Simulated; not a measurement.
## The stack of 1T-HfS2 under 1T-SnS2, upper layer turned by 180° between two gates

How does the stack of 1T-HfS2 under 1T-SnS2, upper layer turned by 180° take up charge from its gate?

Method: plane-wave DFT, PBE-D3(BJ), built-in PAW, in the first sound run; inputs show where later runs differ.

## 1. Set-up

The cell holds 6 atoms: 4 S, 1 Hf and 1 Sn. Cell: a = 3.670 Å, b = 3.670 Å, c = 47.027 Å, α = 90.0°, β = 90.0°, γ = 120.0°. Regions: layer 1: 1T-HfS2, 3 atoms (2 S and 1 Hf); layer 2: 1T-SnS2, 3 atoms (2 S and 1 Sn). Vacuum lies along c.

Coordinates:

```cif
data_structure
_symmetry_space_group_name_H-M 'P 1'
_symmetry_Int_Tables_number 1
_cell_length_a 3.6700
_cell_length_b 3.6700
_cell_length_c 47.0273
_cell_angle_alpha 90.000
_cell_angle_beta 90.000
_cell_angle_gamma 120.000
_cell_volume 548.55
loop_
_atom_site_label
_atom_site_type_symbol
_atom_site_fract_x
_atom_site_fract_y
_atom_site_fract_z
_atom_site_occupancy
S1 S 0.66667 0.33333 0.41465 1
Hf2 Hf 0.00000 0.00000 0.44880 1
S3 S 0.33333 0.66667 0.48296 1
S4 S 0.66667 0.33333 0.54675 1
Sn5 Sn 0.33333 0.66667 0.56605 1
S6 S 0.00000 0.00000 0.58535 1
```

## 2. Relaxation

The starting cell is a guess, so the in-plane lattice and the atoms are relaxed first, with the slab cut off from its images along the normal.

Contents of input.yaml:

```yaml
crystal:
  lattice:
    - [3.67, 0.0, 0.0]
    - [-1.835, 3.1783132319, 0.0]
    - [0.0, 0.0, 47.0273260323]
  atoms:
    - { symbol: S, position: [0.6666666667, 0.3333333333, 0.414652536] }
    - { symbol: Hf, position: [0.0, 0.0, 0.4488045861] }
    - { symbol: S, position: [0.3333333333, 0.6666666667, 0.4829566362] }
    - { symbol: S, position: [0.6666666667, 0.3333333333, 0.5467493341] }
    - { symbol: Sn, position: [0.3333333333, 0.6666666667, 0.566048399] }
    - { symbol: S, position: [0.0, 0.0, 0.585347464] }
  periodic: [true, true, false]
kpoints:
  mp_grid: { grid: [12, 12, 1] }
hamiltonian:
  xc: pbe
  dispersion: d3bj
scf:
  occupations: { method: fermi_dirac, width: 0.05 }
  convergence: { dr2_threshold: 1.0e-09 }
relax:
  f_tol: 0.004
  max_steps: 90
  cell: {}
output:
  write_potential: true
  write_density: true
  volumetric_format: npy
```

Launch:

```sh
dft run input.yaml --threads 4 --pin off --max-ram 12288MiB --backend cpu --events-out ev --progress --plain --runs-dir out
```

Numbers of over 12 decimals in the logs are rounded to 6 here.

The program printed:

```text
Warning: relax.cell: scf.convergence.dr2_threshold = 1e-9 eV is looser than the 1.84624198955e-10 eV advised for a relaxation that steers and ends on the stress (1e-10 eV for each atom of the cell: 6, times the square of relax.cell.stress_2d_tol = 0.05 N/m over 18.0 Å (the atoms' height at the walk's start and 5 Å past either face), 2.774e-2 GPa, over a crystal's default 0.05). What an SCF threshold leaves in a stress goes as its square root, and in the free energy as the threshold itself, and one threshold admits the most on a small cell: [figures from the program's tests cut] Set scf.convergence.dr2_threshold to 1.84624198955e-10 eV or tighter. [rest of the remark cut]
Engine: dft, aarch64-unknown-linux-gnu
Pseudopotentials: kind: paw
Pseudopotential: S, paw, valence charge 6, recommended cutoff 420 eV (normal), S.paw
Pseudopotential: Hf, paw, valence charge 26, recommended cutoff 420 eV (normal), Hf.paw
Pseudopotential: Sn, paw, valence charge 14, recommended cutoff 420 eV (normal), Sn.paw
Functional definition: PBE
  parameter kappa = 0.804
  parameter beta = 0.066725
  exchange = pbe_x(kappa = kappa, mu = beta*pi^2/3)
  correlation = pbe_c(beta = beta)
Crystal: 6 atoms, lattice volume = 548.546 Å³
Basis set: ecut = 420 eV, 10669 PW (Γ), exchange–correlation on 50×50×640 points (8 copies of the dense FFT grid, shifted against one another)
Bands: 39, of which v1, the nominal top of the filled ones, is band 32 counted from 1 (31 counted from 0)
Symmetry: 6 space group operations
Space group: P3m1 (ITA 156), of the structure as read, at distance tolerance 8.2e-5 Å
k-points: 19 of 144 (time reversal used)
Non-local potential: S, projectors of the file, l = 0: 2, l = 1: 2, l = 2: 2
Non-local potential: Hf, projectors of the file, l = 0: 3, l = 1: 2, l = 2: 2, l = 3: 3
Non-local potential: Sn, projectors of the file, l = 0: 2, l = 1: 2, l = 2: 2, l = 3: 2
PAW form: soft (Blöchl's): semilocal exchange-correlation on the pseudo side does not see the compensation charge
PAW one-centre angular grid: S, 110 points (default); XC on 64 Gauss nodes
PAW one-centre angular grid: Hf, 590 points (default); XC on 64 Gauss nodes
PAW one-centre angular grid: Sn, 590 points (default); XC on 64 Gauss nodes
Initial density: superposition of atomic densities (neutral atoms: chi_scale 0, normalization atom), corrected by the library's trained network
Initial wavefunctions: pseudopotential atomic-orbital guess
Functional: x = pbe(κ = 0.804, μ = 0.219515), c = pbe(β = 0.066725)
SCF iter   1: F=—  HF=-25357.135349 eV  |F-HF|=—  |Δ(HF+E_count)|=         —  Δρ=1.68e-3  dr2=3.10e-2  ethr=1.77e-3  ⟨swp⟩=17.5  Hψ=5662  notcnv=0  defer=4
preconditioner: auto → Resta (q_TF=auto, 1.907 Å⁻¹)  ε∞=1.7  [insulator: Δε(μ)=0.903 eV  Ē_g=13.725 eV  σ=0.050 eV  W_gap=1.00  n_scr=28 (ndim 8)  ℏωp=11.9 eV  f_vac=0.752  D(μ)=0.00/eV (n_scr^D=0)  ε∞_Penn≈1.7  vacuum switching on, ρ_ref=1.4e-2 e/Å³]
SCF iter   2: F=—  HF=-25357.125714 eV  |F-HF|=—  |Δ(HF+E_count)|=   9.64e-3  Δρ=7.24e-4  dr2=4.78e-3  ethr=4.84e-5  ⟨swp⟩=3.2  Hψ=1847  notcnv=0  defer=36
SCF iter   3: F=—  HF=-25357.125838 eV  |F-HF|=—  |Δ(HF+E_count)|=   1.24e-4  Δρ=4.16e-4  dr2=4.74e-3  ethr=7.47e-6  ⟨swp⟩=3.4  Hψ=1536  notcnv=0  defer=36
SCF iter   4: F=—  HF=-25357.125503 eV  |F-HF|=—  |Δ(HF+E_count)|=   3.34e-4  Δρ=2.18e-4  dr2=1.03e-3  ethr=7.41e-6  ⟨swp⟩=2.5  Hψ=919  notcnv=0  defer=36
SCF iter   5: F=—  HF=-25357.125580 eV  |F-HF|=—  |Δ(HF+E_count)|=   7.66e-5  Δρ=1.26e-4  dr2=2.63e-4  ethr=1.61e-6  ⟨swp⟩=2.9  Hψ=1189  notcnv=0  defer=37
SCF iter   6: F=—  HF=-25357.125635 eV  |F-HF|=—  |Δ(HF+E_count)|=   5.50e-5  Δρ=4.61e-5  dr2=2.17e-5  ethr=4.11e-7  ⟨swp⟩=2.6  Hψ=1031  notcnv=0  defer=37
SCF iter   7: F=—  HF=-25357.125626 eV  |F-HF|=—  |Δ(HF+E_count)|=   8.67e-6  Δρ=1.80e-5  dr2=4.06e-6  ethr=3.39e-8  ⟨swp⟩=3.2  Hψ=1564  notcnv=0  defer=37
SCF iter   8: F=—  HF=-25357.125710 eV  |F-HF|=—  |Δ(HF+E_count)|=   8.39e-5  Δρ=7.62e-6  dr2=2.56e-7  ethr=6.34e-9  ⟨swp⟩=3.4  Hψ=1540  notcnv=0  defer=37
SCF iter   9: F=—  HF=-25357.125710 eV  |F-HF|=—  |Δ(HF+E_count)|=   1.64e-7  Δρ=3.62e-6  dr2=1.66e-7  ethr=4.00e-10  ⟨swp⟩=3.2  Hψ=1720  notcnv=0  defer=37
SCF iter  10: F=—  HF=-25357.125710 eV  |F-HF|=—  |Δ(HF+E_count)|=   5.61e-8  Δρ=7.89e-7  dr2=3.14e-9  ethr=2.59e-10  ⟨swp⟩=2.5  Hψ=1407  notcnv=0  defer=37
SCF iter  11: F=-25357.125710 eV  HF=-25357.125710 eV  |F-HF|=3.41e-9  |Δ(HF+E_count)|=   3.69e-9  Δρ=2.95e-7  dr2=3.75e-10  ethr=1.56e-12  ⟨swp⟩=14.6  Hψ=7193  notcnv=0
SCF 1 converged in 11 iterations: F = -25357.125710 eV  dr2 = 3.75e-10
  greatest PAW one-centre occupation: 0.999 electrons in one spin orbital (limit 2), on the Hf atom at site 1 (counted from 0), in its partial waves of l = 0
relax step   1: F+E_penalty+E_count = -25357.12571020 eV  Δ(F+E_penalty+E_count) = +0.000e0 eV  max|allowed force component| = 6.570e0 eV/Å  Δτ_max = 0.0000 Å  P = +22.301 N/m  Ω = 548.546 Å³  fix = [c, alpha, beta]  reactions: c +0.000 N/m  (11 SCF iters, accepted)
Crystal: 6 atoms, lattice volume = 556.131 Å³
Basis set: ecut = 420 eV, 10921 PW (Γ), exchange–correlation on 50×50×640 points (8 copies of the dense FFT grid, shifted against one another)
Initial density: handed on by an earlier stage of this run
Initial wavefunctions: those handed on with the density
iter 1 solved again at ethr=3.36e-4 eV; its pass at ethr=3.10e-3 eV (dr2=2.15e-1 eV) is discarded
SCF iter   1: F=—  HF=-25359.640127 eV  |F-HF|=—  |Δ(HF+E_count)|=         —  Δρ=4.55e-3  dr2=2.11e-1  ethr=3.36e-4  ⟨swp⟩=2.8  Hψ=5780  notcnv=0
preconditioner: auto → Resta (q_TF=auto, 1.903 Å⁻¹)  ε∞=1.8  [insulator: Δε(μ)=0.961 eV  Ē_g=13.525 eV  σ=0.050 eV  W_gap=1.00  n_scr=28 (ndim 8)  ℏωp=11.8 eV  f_vac=0.751  D(μ)=0.00/eV (n_scr^D=0)  ε∞_Penn≈1.8  vacuum switching on, ρ_ref=1.3e-2 e/Å³]
SCF iter   2: F=—  HF=-25359.596231 eV  |F-HF|=—  |Δ(HF+E_count)|=   4.39e-2  Δρ=2.10e-3  dr2=3.50e-2  ethr=3.30e-4  ⟨swp⟩=5.6  Hψ=1636  notcnv=0  defer=3
SCF iter   3: F=—  HF=-25359.593486 eV  |F-HF|=—  |Δ(HF+E_count)|=   2.75e-3  Δρ=1.31e-3  dr2=2.31e-2  ethr=5.46e-5  ⟨swp⟩=2.9  Hψ=1266  notcnv=0  defer=39
SCF iter   4: F=—  HF=-25359.591659 eV  |F-HF|=—  |Δ(HF+E_count)|=   1.83e-3  Δρ=7.50e-4  dr2=6.42e-3  ethr=3.62e-5  ⟨swp⟩=2.3  Hψ=964  notcnv=0  defer=39
SCF iter   5: F=—  HF=-25359.591217 eV  |F-HF|=—  |Δ(HF+E_count)|=   4.42e-4  Δρ=3.74e-4  dr2=6.73e-4  ethr=1.00e-5  ⟨swp⟩=2.5  Hψ=1054  notcnv=0  defer=39
SCF iter   6: F=—  HF=-25359.591228 eV  |F-HF|=—  |Δ(HF+E_count)|=   1.12e-5  Δρ=1.42e-4  dr2=9.46e-5  ethr=1.05e-6  ⟨swp⟩=2.7  Hψ=1181  notcnv=0  defer=39
[...]
SCF iter   8: F=—  HF=-25360.861568 eV  |F-HF|=—  |Δ(HF+E_count)|=   8.32e-5  Δρ=8.51e-6  dr2=1.54e-6  ethr=5.11e-9  ⟨swp⟩=3.0  Hψ=1585  notcnv=0  defer=30
SCF iter   9: F=—  HF=-25360.861568 eV  |F-HF|=—  |Δ(HF+E_count)|=   8.09e-8  Δρ=4.38e-6  dr2=3.04e-7  ethr=2.41e-9  ⟨swp⟩=2.9  Hψ=1073  notcnv=0  defer=30
SCF iter  10: F=—  HF=-25360.861568 eV  |F-HF|=—  |Δ(HF+E_count)|=   4.99e-9  Δρ=2.04e-6  dr2=1.38e-8  ethr=4.74e-10  ⟨swp⟩=3.1  Hψ=1317  notcnv=0  defer=30
SCF iter  11: F=—  HF=-25360.861568 eV  |F-HF|=—  |Δ(HF+E_count)|=   1.79e-8  Δρ=6.52e-7  dr2=1.95e-9  ethr=2.15e-11  ⟨swp⟩=3.1  Hψ=1557  notcnv=0  defer=30
SCF iter  12: F=-25360.861568 eV  HF=-25360.861568 eV  |F-HF|=1.93e-10  |Δ(HF+E_count)|=   2.22e-9  Δρ=2.02e-7  dr2=5.02e-10  ethr=1.56e-12  ⟨swp⟩=12.7  Hψ=6285  notcnv=0
SCF 3 converged in 12 iterations: F = -25360.861568 eV  dr2 = 5.02e-10
relax step   3: F+E_penalty+E_count = -25360.86156809 eV  Δ(F+E_penalty+E_count) = -1.270e0 eV  max|allowed force component| = 2.026e0 eV/Å  Δτ_max = 0.1947 Å  P = +1.145 N/m  Ω = 553.872 Å³  energy of the carried Pulay correction = -5.049e-4 eV  fix = [c, alpha, beta]  reactions: c +0.000 N/m  (12 SCF iters, accepted)
[...]
relax step   4: F+E_penalty+E_count = -25361.25903240 eV  Δ(F+E_penalty+E_count) = -3.975e-1 eV  max|allowed force component| = 2.475e-1 eV/Å  Δτ_max = 0.1943 Å  P = -0.103 N/m  Ω = 543.049 Å³  energy of the carried Pulay correction = +5.262e-4 eV  fix = [c, alpha, beta]  reactions: c -0.000 N/m  (12 SCF iters, accepted)
[...]
relax step   5: F+E_penalty+E_count = -25361.28187891 eV  Δ(F+E_penalty+E_count) = -2.285e-2 eV  max|allowed force component| = 1.178e-1 eV/Å  Δτ_max = 0.1946 Å  P = -0.151 N/m  Ω = 541.360 Å³  energy of the carried Pulay correction = +6.890e-4 eV  fix = [c, alpha, beta]  reactions: c -0.000 N/m  (12 SCF iters, accepted)
[...]
relax step   6: F+E_penalty+E_count = -25361.28435551 eV  Δ(F+E_penalty+E_count) = -2.477e-3 eV  max|allowed force component| = 3.378e-2 eV/Å  Δτ_max = 0.0341 Å  P = -0.023 N/m  Ω = 538.900 Å³  energy of the carried Pulay correction = +9.269e-4 eV  fix = [c, alpha, beta]  reactions: c -0.000 N/m  (10 SCF iters, accepted)
[...]
relax step   7: F+E_penalty+E_count = -25361.28453693 eV  Δ(F+E_penalty+E_count) = -1.814e-4 eV  max|allowed force component| = 2.436e-3 eV/Å  Δτ_max = 0.0118 Å  P = +0.018 N/m  Ω = 539.167 Å³  energy of the carried Pulay correction = +9.011e-4 eV  fix = [c, alpha, beta]  reactions: c +0.000 N/m  (9 SCF iters, accepted)
Initial wavefunctions: pseudopotential atomic-orbital guess (no wavefunctions were taken with the density)
iter 1 solved again at ethr=2.39e-7 eV; its pass at ethr=3.10e-3 eV (dr2=1.53e-4 eV) is discarded
SCF iter   1: F=—  HF=-25361.284036 eV  |F-HF|=—  |Δ(HF+E_count)|=         —  Δρ=8.26e-6  dr2=5.70e-8  ethr=2.39e-7  ⟨swp⟩=6.3  Hψ=9276  notcnv=0
eigensolver tolerance schedule: the retry pair's looser diagonalisation over-reported the residual by 2679.96 of it (diagonalisation noise at 0.26 of the residual, at the tolerance the schedule requests for it); recorded, not acted on — ethr = c·dr2/N_el stays at c = 1.0e-1
preconditioner: auto → Resta (q_TF=auto, 1.913 Å⁻¹)  ε∞=1.8  [insulator: Δε(μ)=1.242 eV  Ē_g=13.452 eV  σ=0.050 eV  W_gap=1.00  n_scr=28 (ndim 8)  ℏωp=12.0 eV  f_vac=0.738  D(μ)=0.00/eV (n_scr^D=0)  ε∞_Penn≈1.8  vacuum switching on, ρ_ref=1.3e-2 e/Å³]
SCF iter   2: F=—  HF=-25361.284071 eV  |F-HF|=—  |Δ(HF+E_count)|=   3.50e-5  Δρ=4.73e-6  dr2=4.24e-8  ethr=8.91e-11  ⟨swp⟩=5.6  Hψ=2803  notcnv=0
SCF iter   3: F=—  HF=-25361.284071 eV  |F-HF|=—  |Δ(HF+E_count)|=   1.21e-8  Δρ=2.46e-6  dr2=8.76e-9  ethr=6.62e-11  ⟨swp⟩=2.1  Hψ=1320  notcnv=0
SCF iter   4: F=—  HF=-25361.284071 eV  |F-HF|=—  |Δ(HF+E_count)|=   1.46e-8  Δρ=1.15e-6  dr2=2.26e-8  ethr=1.37e-11  ⟨swp⟩=3.4  Hψ=1692  notcnv=0
SCF iter   5: F=-25361.284071 eV  HF=-25361.284071 eV  |F-HF|=5.06e-10  |Δ(HF+E_count)|=  9.02e-10  Δρ=4.25e-7  dr2=1.00e-9  ethr=1.56e-12  ⟨swp⟩=16.3  Hψ=7151  notcnv=0
SCF 8 converged in 5 iterations: F = -25361.284071 eV  dr2 = 1.00e-9
relax step   8: F+E_penalty+E_count = -25361.28407124 eV  Δ(F+E_penalty+E_count) = +4.657e-4 eV  max|allowed force component| = 2.658e-3 eV/Å  Δτ_max = 0.0000 Å  P = -0.017 N/m  Ω = 539.167 Å³  fix = [c, alpha, beta]  reactions: c -0.000 N/m  stress off target by 1.74e-2 N/m on what of the cell is left free  SCF on the basis re-selected at this cell (its energy is not comparable with the rows above)  (5 SCF iters)
basis re-selected at this cell: Δ(F+E_penalty+E_count) = +4.657e-4 eV, ΔP = -0.036 N/m vs the last step (what re-selecting the basis moved, of the pressure what is left beyond the Pulay correction that the steps carried, after the strain that the cell walked since its last selection, with what the two solves' SCF thresholds leave and, on support functions, any second-order correction that the steps lacked; it is no m [...]
SCF converged after 5 iterations
Free energy (F): -25361.284071 eV
Harris-Foulkes:  -25361.284071 eV  (|F-HF|=5.06e-10)
Internal energy: -25361.284071 eV  (E = F + TS)
E sigma→0 (E₀):  -25361.284071 eV
Entropy (-TS):   -0.000000 eV (-0.000 meV/atom)
Fermi energy:    -5.808709 eV
--- Per-component energies (eV) ---
  E_band       = -1250.370386
  E_kinetic    = 1034.671003
  E_local      = -276901.331138  (includes V_loc(G=0)·N_el)
  E_nonlocal   = -1159.868062
  E_hartree    = 137722.621394
  E_xc         = -1068.677938
  E_vxc        = -709.355970  (∫ρ·V_xc dr)
  E_paw        = -13470.657346  (= ΣΔE_a)
  E_vpaw       = 1040.270455  (= ΣTr[D̂ρ^β])
  E_aug_tail   = 0.000004  (compensation charges beyond the density's cutoff)
  E_ewald      = 128483.627569
  E_disp       = -1.669557  (pairwise vdW)
  E_smearing   = -0.000000  (= −TS)
  E_closure    = 0.000000  (closes the sum)
  Σ components = -25361.284071   (vs F -25361.284071, Δ=0.00e0)
--- Forces (eV/Å), atoms counted from 1 ---
  atom   1  S      0.00000000     0.00000000     0.00196542
  atom   2  Hf    -0.00000000    -0.00000000     0.00020367
  atom   3  S     -0.00000000    -0.00000000     0.00092321
  atom   4  S      0.00000000     0.00000000    -0.00265901
  atom   5  Sn    -0.00000000    -0.00000000    -0.00045736
  atom   6  S     -0.00000000    -0.00000000     0.00001911
  max |Σ_I F_I| component: 4.96e-6 eV/Å
--- 2D stress c σ (N/m, compression-positive) ---
       -0.017386      -0.000000       0.000000
       -0.000000      -0.017386      -0.000000
        0.000000      -0.000000      -0.000000
  P = ½ c Tr σ = -0.0174 N/m
--- Band table (eV; the first three rows and the last of 19) ---
  k-point 0: bands = [... 28 lower, -6.8191, -6.8191, -6.4076, -6.4076, -4.3265, -4.3265, -4.1468, -3.4990, ... 3 higher]
  k-point 1: bands = [... 28 lower, -6.9198, -6.7658, -6.7496, -6.5959, -4.3010, -4.0771, -3.8936, -3.3258, ... 3 higher]
  k-point 2: bands = [... 28 lower, -7.5652, -6.9991, -6.7330, -6.6587, -4.4514, -3.7233, -3.5614, -3.0101, ... 3 higher]
  k-point 18: bands = [... 28 lower, -8.2355, -8.2052, -7.4566, -7.4315, -4.0787, -3.6091, -2.7567, -2.7383, ... 3 higher]
  the weakly bound empty levels are not read free of the cell's end (no_gap_told)
--- Relaxed structure (7 steps of the walk, 7 accepted, 1 SCFs on fresh bases) ---
  F+E_penalty+E_count = -25361.28407124 eV   max|allowed force component| = 2.658e-3 eV/Å   (the final SCF, on the basis selected at the relaxed cell)
  cell:  # Å, volume = 539.1670 Å³
    - [3.638490, 0.0, 0]
    - [-1.819245, 3.151025, 0]
    - [0, 0, 47.0273260323]
  atoms:
    - { symbol: S, position: [0.666667, 0.333333, 0.414542] }
    - { symbol: Hf, position: [0, 0, 0.445293] }
    - { symbol: S, position: [0.333333, 0.666667, 0.475975] }
    - { symbol: S, position: [0.666667, 0.333333, 0.537892] }
    - { symbol: Sn, position: [0.333333, 0.666667, 0.569569] }
    - { symbol: S, position: [0, 0, 0.601288] }
```

Elapsed: 2 min, on 4 threads of Arm Neoverse V1, shared host; peak memory 1 GiB; 8 min of CPU time.

Step by step:

| step | energy less that of the first step (eV) | largest force component (eV/Å) | volume (Å³) |
| --- | --- | --- | --- |
| 1 | 0.0000 | 6.5700 | 548.55 |
| 2 | -2.4656 | 4.1743 | 556.13 |
| 3 | -3.7359 | 2.0256 | 553.87 |
| 4 | -4.1333 | 0.2475 | 543.05 |
| 5 | -4.1562 | 0.1178 | 541.36 |
| 6 | -4.1586 | 0.0338 | 538.90 |
| 7 | -4.1588 | 0.0024 | 539.17 |
| 8* | -4.1584 | 0.0027 | 539.17 |

Relaxation steps marked * repeat the geometry before them on a plane-wave basis chosen anew for their cell, so energy and pressure can jump there.

Forces are held to the 6 operations that the run works with; a distortion that breaks them can't arise in this run.

```csv
cell as run,before,after,change
a (Å),3.670,3.638,-0.9 %
b (Å),3.670,3.638,-0.9 %
```

The atoms that moved most (Å, along periodic axes as changes of fractional coordinates times the final cell, across vacuum about the mean position):

```
atom     dx     dy      dz  length
  S6  0.000  0.000   0.750   0.750
  S4  0.000  0.000  -0.417   0.417
  S3  0.000  0.000  -0.328   0.328
 Sn5  0.000  0.000   0.166   0.166
 Hf2  0.000  0.000  -0.165   0.165
  S1  0.000  0.000  -0.005   0.005
```

The relaxed structure:

```xyz
6
Lattice="3.6385 0.0000 0.0000 -1.8192 3.1510 0.0000 0.0000 0.0000 47.0273" Properties=species:S:1:pos:R:3
S     1.8192    1.0503   19.4948
Hf    0.0000    0.0000   20.9409
S     0.0000    2.1007   22.3838
S     1.8192    1.0503   25.2956
Sn    0.0000    2.1007   26.7853
S     0.0000    0.0000   28.2770
```

The lattice constant a goes from 3.670 to 3.638 Å.

(Part 1 of 3 ends here.)

[Logs are printed without paths, hosts, clocks, repeated set-up lines and the standing remarks that a program may print on its own settings, such as how far it seeks lower states.]

[Hosts, paths, dates, database ids (printed as entryN), source tags and the programs' standing remarks are cut or masked in the printed files.]

[Maps of the electrostatic potential energy from the program leave out the sawtooth potential of an applied field or a dipole correction, so their vacuum need not be flat; planar profiles and work functions include it.]
